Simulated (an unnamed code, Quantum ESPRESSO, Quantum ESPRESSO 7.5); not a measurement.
# Band edges of 1T-HgF2, 1 layer under strain

Aim: band edges, gap and stiffness of 1T-HgF2, 1 layer under biaxial strain.

Program: Quantum ESPRESSO 7.5. Level of theory: plane-wave DFT, PBE, GBRV ultrasoft pseudopotentials (geometry by the unnamed code with PAW datasets; geometry under PBE). Results are calculated unless marked as measured.

## Step 1: The starting structure

The cell holds 3 atoms: 2 F and 1 Hg. Its edges and angles: a = 2.568 Å, b = 2.568 Å, c = 17.193 Å, α = 90.0°, β = 90.0°, γ = 120.0°. It derives from HgF2. Vacuum lies along c.

This sheet is a model structure: its symmetry is held, and its stability is not tested here.

## Step 2: Relaxation with the unnamed code

A relaxation in the unnamed code fixes the structure of this slab for the runs on it.

Input file input.yaml:

```yaml
crystal:
  lattice:
    - [2.568164, 0.0, 0.0]
    - [-1.284082, 2.2240952651, 0.0]
    - [0.0, 0.0, 17.1925758578]
  atoms:
    - { symbol: F, position: [0.6666666667, 0.3333333333, 0.4362348064] }
    - { symbol: Hg, position: [0.0, 0.0, 0.5] }
    - { symbol: F, position: [0.3333333333, 0.6666666667, 0.5637651936] }
kpoints:
  mp_grid: { grid: [12, 12, 1] }
hamiltonian:
  xc: pbe
scf:
  occupations: { method: fermi_dirac, width: 0.05 }
  convergence: { dr2_threshold: 1.0e-08 }
efield:
  axis: 3
  dipole_correction: true
  ramp_position: 0.97
  ramp_width: 0.04
relax:
  f_tol: 0.01
  cell: { fix: [c, alpha, beta] }
output:
  write_potential: true
  write_density: true
  volumetric_format: npy
```

The run is started by

```
dft run input.yaml --threads 2 --pin off --max-ram 4096MiB --backend cpu --events-out ev --progress --plain --runs-dir out
```

Numbers of over 12 decimals in the logs are rounded to 6 here.

The log of the run:

```text
Warning: relax.cell: scf.convergence.dr2_threshold = 1e-8 eV is looser than the 3e-10 eV advised for a relaxation that steers and ends on the stress (1e-10 eV for each atom of the cell: 3). What an SCF threshold leaves in a stress goes as its square root, and in the free energy as the threshold itself, and one threshold admits the most on a small cell: [figures from the program's tests cut] Set scf.convergence.dr2_threshold to 3e-10 eV or tighter. The threshold is an SCF's pass mark: one that does not reach it within its budget of iterations ends unconverged, or closes short of it on a stop that the run arms, and scf.convergence.dr2_threshold's page says what that costs each kind of run
Engine: dft, aarch64-unknown-linux-gnu
Pseudopotentials: kind: paw
Pseudopotential: F, paw, valence charge 7, recommended cutoff 420 eV (normal), F.paw
Pseudopotential: Hg, paw, valence charge 20, recommended cutoff 420 eV (normal), Hg.paw
Functional definition: PBE
  parameter kappa = 0.804
  parameter beta = 0.066725
  exchange = pbe_x(kappa = kappa, mu = beta*pi^2/3)
  correlation = pbe_c(beta = beta)
Crystal: 3 atoms, lattice volume = 98.201 Å³
Basis set: ecut = 420 eV, 1959 PW (Γ), exchange–correlation on 36×36×240 points (8 copies of the dense FFT grid, shifted against one another)
Bands: 21, of which v1, the nominal top of the filled ones, is band 17 counted from 1 (16 counted from 0)
Symmetry: 6 space group operations
k-points: 19 of 144 (time reversal used)
Non-local potential: F, projectors of the file, l = 0: 2, l = 1: 2, l = 2: 1
Non-local potential: Hg, projectors of the file, l = 0: 3, l = 1: 2, l = 2: 2, l = 3: 1
PAW form: soft (Blöchl's): semilocal exchange-correlation on the pseudo side does not see the compensation charge
PAW one-centre angular grid: F, 110 points (default); XC on 64 Gauss nodes
PAW one-centre angular grid: Hg, 590 points (default); XC on 64 Gauss nodes
Initial density: superposition of atomic densities (neutral atoms: chi_scale 0, normalization atom), corrected by the library's trained network
Initial wavefunctions: pseudopotential atomic-orbital guess
Functional: x = pbe(κ = 0.804, μ = 0.219515), c = pbe(β = 0.066725)
SCF iter   1: F=—  HF=-15413.643991 eV  |F-HF|=—  |Δ(HF+E_count)|=         —  Δρ=1.61e-2  dr2=1.35e-1  ethr=1.77e-3  p=0.000 e·Å  D=7.33e-4 V/Å  ΔV_dip=-0.01 eV  dr2_dipole=2.75e-7  V_vac-E_F(+/−)=4.95/4.96 eV  ⟨swp⟩=9.2  Hψ=2637  notcnv=0
efield: sawtooth ramp at fractional position 0.9700 (set: `efield.ramp_position`, or a place that a band, a saddle search or an elastic batch's reference lends), width 0.0400; the density the first Hamiltonian is built on has a dipole p = 0.000 e·Å; the dipole correction subtracts the counter field D = 7.33e-4 V/Å, which shifts the + side's vacuum level by -0.01 eV against the − side's; the planar-averaged density in the ramp window peaks in size at 4.9e-5 e/Å³
preconditioner: auto → none  [insulator: Δε(μ)=1.568 eV  Ē_g=18.640 eV  σ=0.050 eV  W_gap=1.00  n_scr=12 (ndim 8)  ℏωp=19.1 eV  f_vac=0.728  D(μ)=0.00/eV (n_scr^D=0)  ε∞_Penn≈2.1]
SCF iter   2: F=—  HF=-15413.609809 eV  |F-HF|=—  |Δ(HF+E_count)|=   3.42e-2  Δρ=5.69e-3  dr2=6.30e-3  ethr=3.96e-4  p=0.000 e·Å  D=2.30e-4 V/Å  ΔV_dip=-0.00 eV  dr2_dipole=3.44e-10  V_vac-E_F(+/−)=4.21/4.22 eV  ⟨swp⟩=4.1  Hψ=1179  notcnv=0
SCF iter   3: F=—  HF=-15413.611959 eV  |F-HF|=—  |Δ(HF+E_count)|=   2.15e-3  Δρ=2.49e-3  dr2=1.17e-3  ethr=1.85e-5  p=0.000 e·Å  D=2.11e-4 V/Å  ΔV_dip=-0.00 eV  dr2_dipole=7.85e-8  V_vac-E_F(+/−)=4.28/4.28 eV  ⟨swp⟩=3.4  Hψ=788  notcnv=0
SCF iter   4: F=—  HF=-15413.612589 eV  |F-HF|=—  |Δ(HF+E_count)|=   6.30e-4  Δρ=6.44e-4  dr2=2.98e-4  ethr=3.45e-6  p=-0.000 e·Å  D=-3.32e-4 V/Å  ΔV_dip=0.01 eV  dr2_dipole=6.16e-7  V_vac-E_F(+/−)=4.28/4.27 eV  ⟨swp⟩=3.4  Hψ=973  notcnv=0
SCF iter   5: F=—  HF=-15413.612506 eV  |F-HF|=—  |Δ(HF+E_count)|=   8.30e-5  Δρ=1.11e-4  dr2=5.06e-6  ethr=8.77e-7  p=0.000 e·Å  D=1.80e-4 V/Å  ΔV_dip=-0.00 eV  dr2_dipole=2.03e-7  V_vac-E_F(+/−)=4.27/4.27 eV  ⟨swp⟩=2.6  Hψ=793  notcnv=0
SCF iter   6: F=—  HF=-15413.612471 eV  |F-HF|=—  |Δ(HF+E_count)|=   3.46e-5  Δρ=7.01e-5  dr2=1.05e-5  ethr=1.49e-8  p=-0.000 e·Å  D=-5.35e-4 V/Å  ΔV_dip=0.01 eV  dr2_dipole=1.62e-6  V_vac-E_F(+/−)=4.28/4.27 eV  ⟨swp⟩=3.3  Hψ=986  notcnv=0
SCF iter   7: F=—  HF=-15413.612469 eV  |F-HF|=—  |Δ(HF+E_count)|=   2.33e-6  Δρ=1.64e-5  dr2=3.97e-7  ethr=1.49e-8  p=0.000 e·Å  D=7.60e-5 V/Å  ΔV_dip=-0.00 eV  dr2_dipole=3.90e-8  V_vac-E_F(+/−)=4.27/4.27 eV  ⟨swp⟩=3.3  Hψ=759  notcnv=0
SCF iter   8: F=—  HF=-15413.612469 eV  |F-HF|=—  |Δ(HF+E_count)|=   1.16e-7  Δρ=4.70e-6  dr2=1.16e-8  ethr=1.17e-9  p=-0.000 e·Å  D=-2.44e-6 V/Å  ΔV_dip=0.00 eV  dr2_dipole=7.52e-11  V_vac-E_F(+/−)=4.27/4.27 eV  ⟨swp⟩=2.9  Hψ=707  notcnv=0
SCF iter   9: F=-15413.612469 eV  HF=-15413.612469 eV  |F-HF|=2.46e-10  |Δ(HF+E_count)|=  8.53e-10  Δρ=7.97e-7  dr2=2.21e-10  ethr=2.94e-11  p=-0.000 e·Å  D=-7.15e-6 V/Å  ΔV_dip=0.00 eV  dr2_dipole=1.05e-12  V_vac-E_F(+/−)=4.27/4.27 eV  ⟨swp⟩=11.7  Hψ=3183  notcnv=0
SCF 1 converged in 9 iterations: F = -15413.612469 eV  dr2 = 2.21e-10
  greatest PAW one-centre occupation: 1.003 electrons in one spin orbital (limit 2), on the Hg atom at site 1 (counted from 0), in its partial waves of l = 1
relax step   1: F+E_penalty+E_count = -15413.61246855 eV  Δ(F+E_penalty+E_count) = +0.000e0 eV  max|allowed force component| = 2.048e1 eV/Å  Δτ_max = 0.0000 Å  P = +85.589 GPa  Ω = 98.201 Å³  fix = [c, alpha, beta]  reactions: c +73.268 GPa  (9 SCF iters, accepted)
Crystal: 3 atoms, lattice volume = 106.647 Å³
Basis set: ecut = 420 eV, 2103 PW (Γ), exchange–correlation on 36×36×240 points (8 copies of the dense FFT grid, shifted against one another)
Initial density: handed on by an earlier stage of this run
Initial wavefunctions: those handed on with the density
iter 1 solved again at ethr=1.94e-3 eV; its pass at ethr=3.10e-3 eV (dr2=6.59e-1 eV) is discarded
SCF iter   1: F=—  HF=-15422.774203 eV  |F-HF|=—  |Δ(HF+E_count)|=         —  Δρ=2.93e-2  dr2=6.59e-1  ethr=1.94e-3  p=-0.000 e·Å  D=-6.79e-6 V/Å  ΔV_dip=0.00 eV  dr2_dipole=5.71e-13  V_vac-E_F(+/−)=5.43/5.43 eV  ⟨swp⟩=1.0  Hψ=2732  notcnv=0
[...]
relax step  23: F+E_penalty+E_count = -15428.65793234 eV  Δ(F+E_penalty+E_count) = -2.049e-4 eV  max|allowed force component| = 5.772e-4 eV/Å  Δτ_max = 0.0040 Å  P = +0.000 GPa  Ω = 202.638 Å³  energy of the carried Pulay correction = -4.453e-3 eV  fix = [c, alpha, beta]  reactions: c +0.007 GPa  (5 SCF iters, accepted)
iter 1 solved again at ethr=7.29e-7 eV; its pass at ethr=3.10e-3 eV (dr2=2.48e-4 eV) is discarded
SCF iter   1: F=—  HF=-15428.660355 eV  |F-HF|=—  |Δ(HF+E_count)|=         —  Δρ=2.01e-4  dr2=7.38e-6  ethr=7.29e-7  p=-0.000 e·Å  D=-1.18e-5 V/Å  ΔV_dip=0.00 eV  dr2_dipole=3.46e-11  V_vac-E_F(+/−)=7.18/7.18 eV  ⟨swp⟩=3.7  Hψ=3073  notcnv=0
efield: sawtooth ramp at fractional position 0.9700 (set: `efield.ramp_position`, or a place that a band, a saddle search or an elastic batch's reference lends), width 0.0400; the density the first Hamiltonian is built on has a dipole p = -0.000 e·Å; the dipole correction subtracts the counter field D = -1.18e-5 V/Å, which shifts the + side's vacuum level by +0.00 eV against the − side's; the planar-averaged density in the ramp window peaks in size at 4.6e-6 e/Å³
preconditioner: auto → Resta (q_TF=auto, 2.026 Å⁻¹)  ε∞=2.0  [insulator: Δε(μ)=1.848 eV  Ē_g=13.179 eV  σ=0.050 eV  W_gap=1.00  n_scr=28 (ndim 8)  ℏωp=13.3 eV  f_vac=0.752  D(μ)=0.00/eV (n_scr^D=0)  ε∞_Penn≈2.0  vacuum switching on, ρ_ref=1.3e-2 e/Å³]
SCF iter   2: F=—  HF=-15428.661951 eV  |F-HF|=—  |Δ(HF+E_count)|=   1.60e-3  Δρ=9.41e-5  dr2=2.81e-6  ethr=2.17e-8  p=-0.000 e·Å  D=-1.39e-5 V/Å  ΔV_dip=0.00 eV  dr2_dipole=2.79e-11  V_vac-E_F(+/−)=7.18/7.18 eV  ⟨swp⟩=2.0  Hψ=714  notcnv=0
SCF iter   3: F=—  HF=-15428.662514 eV  |F-HF|=—  |Δ(HF+E_count)|=   5.63e-4  Δρ=4.74e-5  dr2=4.27e-7  ethr=8.26e-9  p=-0.000 e·Å  D=-1.20e-5 V/Å  ΔV_dip=0.00 eV  dr2_dipole=3.09e-11  V_vac-E_F(+/−)=7.18/7.18 eV  ⟨swp⟩=2.1  Hψ=563  notcnv=0
SCF iter   4: F=—  HF=-15428.662785 eV  |F-HF|=—  |Δ(HF+E_count)|=   2.71e-4  Δρ=2.72e-6  dr2=6.04e-9  ethr=2.94e-11  p=-0.000 e·Å  D=-1.42e-5 V/Å  ΔV_dip=0.00 eV  dr2_dipole=3.80e-11  V_vac-E_F(+/−)=7.18/7.18 eV  ⟨swp⟩=11.4  Hψ=3272  notcnv=0
SCF iter   5: F=—  HF=-15428.662787 eV  |F-HF|=—  |Δ(HF+E_count)|=   2.29e-6  Δρ=2.45e-6  dr2=1.02e-8  ethr=1.78e-11  p=-0.000 e·Å  D=-9.58e-6 V/Å  ΔV_dip=0.00 eV  dr2_dipole=3.67e-10  V_vac-E_F(+/−)=7.18/7.18 eV  ⟨swp⟩=2.2  Hψ=650  notcnv=0
iter 6 met the thresholds in force, and the SCF goes on: an eigenvalue changes by 7.84 meV, over its tolerance of 3.16 meV (output.eigenvalues, Limitations)
SCF iter   6: F=-15428.662787 eV  HF=-15428.662787 eV  |F-HF|=5.48e-8  |Δ(HF+E_count)|=   7.06e-9  Δρ=3.78e-7  dr2=2.31e-10  ethr=1.78e-11  p=-0.000 e·Å  D=-1.35e-5 V/Å  ΔV_dip=0.00 eV  dr2_dipole=6.87e-12  V_vac-E_F(+/−)=7.18/7.18 eV  ⟨swp⟩=7.9  Hψ=2564  notcnv=0
iter 7 met the thresholds in force, and the SCF goes on: an eigenvalue changes by 4.17 meV, over its tolerance of 3.16 meV (output.eigenvalues, Limitations)
SCF iter   7: F=-15428.662787 eV  HF=-15428.662787 eV  |F-HF|=1.97e-8  |Δ(HF+E_count)|=   3.52e-8  Δρ=8.12e-8  dr2=8.12e-12  ethr=1.00e-12  p=-0.000 e·Å  D=-1.31e-5 V/Å  ΔV_dip=0.00 eV  dr2_dipole=1.90e-14  V_vac-E_F(+/−)=7.18/7.18 eV  ⟨swp⟩=6.1  Hψ=2130  notcnv=0
Mixer restart at iter 7: flushing history
SCF iter   8: F=-15428.662787 eV  HF=-15428.662787 eV  |F-HF|=1.82e-12  |Δ(HF+E_count)|=   1.98e-8  Δρ=7.93e-8  dr2=1.21e-11  ethr=1.00e-12  p=-0.000 e·Å  D=-1.29e-5 V/Å  ΔV_dip=0.00 eV  dr2_dipole=5.85e-13  V_vac-E_F(+/−)=7.18/7.18 eV  ⟨swp⟩=5.9  Hψ=2025  notcnv=0
SCF 24 converged in 8 iterations: F = -15428.662787 eV  dr2 = 1.21e-11
relax step  24: F+E_penalty+E_count = -15428.66278700 eV  Δ(F+E_penalty+E_count) = -4.855e-3 eV  max|allowed force component| = 1.512e-4 eV/Å  Δτ_max = 0.0000 Å  P = +0.011 GPa  Ω = 202.638 Å³  fix = [c, alpha, beta]  reactions: c -0.001 GPa  stress off target by 1.64e-2 GPa on what of the cell is left free  SCF on the basis re-selected at this cell (its energy is not comparable with the rows above)  (8 SCF iters)
basis re-selected at this cell: Δ(F+E_penalty+E_count) = -4.855e-3 eV, ΔP = +0.010 GPa vs the last step (what re-selecting the basis moved, of the pressure what is left beyond the Pulay correction that the steps carried, after the strain that the cell walked since its last selection, with what the two solves' SCF thresholds leave and, on support functions, any second-order correction that the steps lacked; it is no m [...]
WARN: The output density's exchange-correlation potential varies sharply where the density is thin. Do not read a vacuum level from v_tot or v_xc, or from such a field of the output density. On a cell that repeats whose density bears no net charge and no dipole along the vacuum's axis use v_es (v_loc + v_h of the components); under efield.dipole_correction with no amplitude use v_es + v_field, which holds any externa [...]
SCF converged after 8 iterations
an eigenvalue changed by more than its tolerance at an iteration that met the thresholds in force, so the SCF went on 2 times, its first undamped step at iteration 7: the last check found none over its tolerance
Free energy (F): -15428.662787 eV
Harris-Foulkes:  -15428.662787 eV  (|F-HF|=1.82e-12)
Internal energy: -15428.662787 eV  (E = F + TS)
E sigma→0 (E₀):  -15428.662787 eV
Fermi energy:    -3.973923 eV
Dipole field:    D = -0.000014 V/Å  (p = -0.000016 e·Å, saw-weighted, corrected)
Work function:   Φ+ = 7.1803 eV   Φ− = 7.1801 eV
Levels:          The Fermi level and band energies are counted from a zero that moves with the ramp; work functions are not
--- Per-component energies (eV) ---
  E_band       = -894.913147
  E_kinetic    = 1010.888936
  E_local      = -21884.363275  (includes V_loc(G=0)·N_el)
  E_nonlocal   = 223.966241
  E_hartree    = 10394.023191
  E_xc         = -376.355240
  E_vxc        = -461.917161  (∫ρ·V_xc dr)
  E_paw        = -10345.246297  (= ΣΔE_a)
  E_vpaw       = -571.539635  (= ΣTr[D̂ρ^β])
  E_aug_tail   = 0.005287  (compensation charges beyond the density's cutoff)
  E_efield     = 0.000000  (sawtooth field / dipole correction)
  E_vefield    = 0.000081  (∫n·V_field dr)
  E_ewald      = 5548.418369
  E_smearing   = -0.000000  (= −TS)
  E_closure    = 0.000000  (closes the sum)
  Σ components = -15428.662787   (vs F -15428.662787, Δ=0.00e0)
--- Forces (eV/Å), atoms counted from 1 ---
  atom   1  F      0.00000000    -0.00000000     0.00002318
  atom   2  Hg     0.00000000     0.00000000     0.00012703
  atom   3  F     -0.00000000     0.00000000    -0.00015175
  max |Σ_I F_I| component: 1.54e-6 eV/Å
--- Stress (GPa, compression-positive) ---
        0.016404       0.000000       0.000000
        0.000000       0.016404       0.000000
        0.000000       0.000000      -0.000705
  P = ⅓ Tr σ = 0.0107 GPa (0.107 kbar)
--- Band table (eV; the first three rows and the last of 19) ---
  k-point 0: bands = [... 13 lower, -6.8253, -6.4551, -4.9523, -4.9523, -3.1040, 1.4848, 2.9750, 3.7483]
  k-point 1: bands = [... 13 lower, -6.6085, -6.4223, -5.0546, -4.9791, -2.9361, 1.6144, 3.0680, 3.8587]
  k-point 2: bands = [... 13 lower, -6.5324, -6.3493, -5.3155, -5.0409, -2.4773, 1.9748, 3.3418, 4.1837]
  k-point 18: bands = [... 13 lower, -6.8964, -6.8963, -5.5687, -5.5686, -0.1132, 4.7063, 5.0133, 5.0133]
--- Relaxed structure (20 steps of the walk, 20 accepted, 4 SCFs on fresh bases) ---
  F+E_penalty+E_count = -15428.66278700 eV   max|allowed force component| = 1.512e-4 eV/Å   (the final SCF, on the basis selected at the relaxed cell)
  cell:  # Å, volume = 202.6383 Å³
    - [3.689139, 0, 0]
    - [-1.844569, 3.194888, 0]
    - [0, 0, 17.1925758578]
  atoms:
    - { symbol: F, position: [0.666667, 0.333333, 0.441910] }
    - { symbol: Hg, position: [0, 0, 0.499999] }
    - { symbol: F, position: [0.333333, 0.666667, 0.558091] }
```

Run time: 63 s. Hardware: 2 threads of Arm Neoverse V1, shared host; peak memory 0.42 GiB.

The steps of the relaxation (22 of 24):

```csv
step,energy less that of the first step (eV),largest force component (eV/Å),pressure (GPa),volume (Å³)
1,0.0000,20.4822,85.59,98.20
2,-8.8950,8.9085,38.47,106.65
3,-12.1130,3.6440,16.62,117.02
4,-13.1660,1.3701,5.73,127.83
5,-13.3680,0.3868,0.23,135.25
6,-13.3846,0.0635,-0.40,134.43
8,-13.3850,0.0002,-0.59,134.47
9*,-13.9081,0.0215,4.03,134.47
10,-14.2393,0.0388,2.84,145.40
11,-14.4719,0.1739,1.28,157.39
12,-14.5711,0.1206,-0.13,169.75
13,-14.5710,0.0168,-0.31,172.79
14,-14.5722,0.0110,-0.17,172.30
15,-14.5720,0.0001,-0.21,172.42
16*,-14.8327,0.0109,1.57,172.42
17,-14.9494,0.0029,0.93,183.80
19,-14.9842,0.0010,-0.02,197.74
20*,-15.0442,0.0036,0.26,197.74
21,-15.0464,0.0023,0.06,201.30
22,-15.0453,0.0122,0.02,202.80
23,-15.0455,0.0006,0.00,202.64
24*,-15.0503,0.0002,0.01,202.64
```

Relaxation steps marked * repeat the geometry before them on a plane-wave basis chosen anew for their cell, so energy and pressure can jump there. Other such steps can lie between the rows shown.

```csv
cell as run,before,after,change
a (Å),2.568,3.689,+43.6 %
b (Å),2.568,3.689,+43.6 %
```

The atoms that moved most (Å, along periodic axes as changes of fractional coordinates times the final cell, across vacuum about the mean position):

```csv
atom,dx,dy,dz,length
F1,0.000,0.000,0.098,0.098
F3,0.000,0.000,-0.098,0.098
```

Final coordinates:

```xyz
3
Lattice="3.6891 0.0000 0.0000 -1.8446 3.1949 0.0000 0.0000 0.0000 17.1926" Properties=species:S:1:pos:R:3
F     1.8446    1.0650    7.5976
Hg    0.0000    0.0000    8.5963
F     0.0000    2.1299    9.5950
```

This step gave:

```
free energy                                                      : -15428.6628 eV
Fermi energy                                                     : -3.974 eV
gap by band count                                                : 1.848 eV
symmetry operations                                              : 6
dipole along the normal                                          : -1.56e-5 e·Å
vacuum level at the upper face over a Fermi level inside the gap : 7.180 eV
vacuum level at the lower face over a Fermi level inside the gap : 7.180 eV
```

(Part 1 of 2 ends here.)

[Logs are printed without paths, hosts, clocks, repeated set-up lines and the standing remarks that a program may print on its own settings, such as how far it seeks lower states.]

[Hosts, paths, dates, database ids (printed as entryN), source tags and the programs' standing remarks are cut or masked in the printed files.]

[Maps of the electrostatic potential energy from the unnamed code leave out the sawtooth potential of an applied field or a dipole correction, so their vacuum need not be flat; planar profiles and work functions include it.]
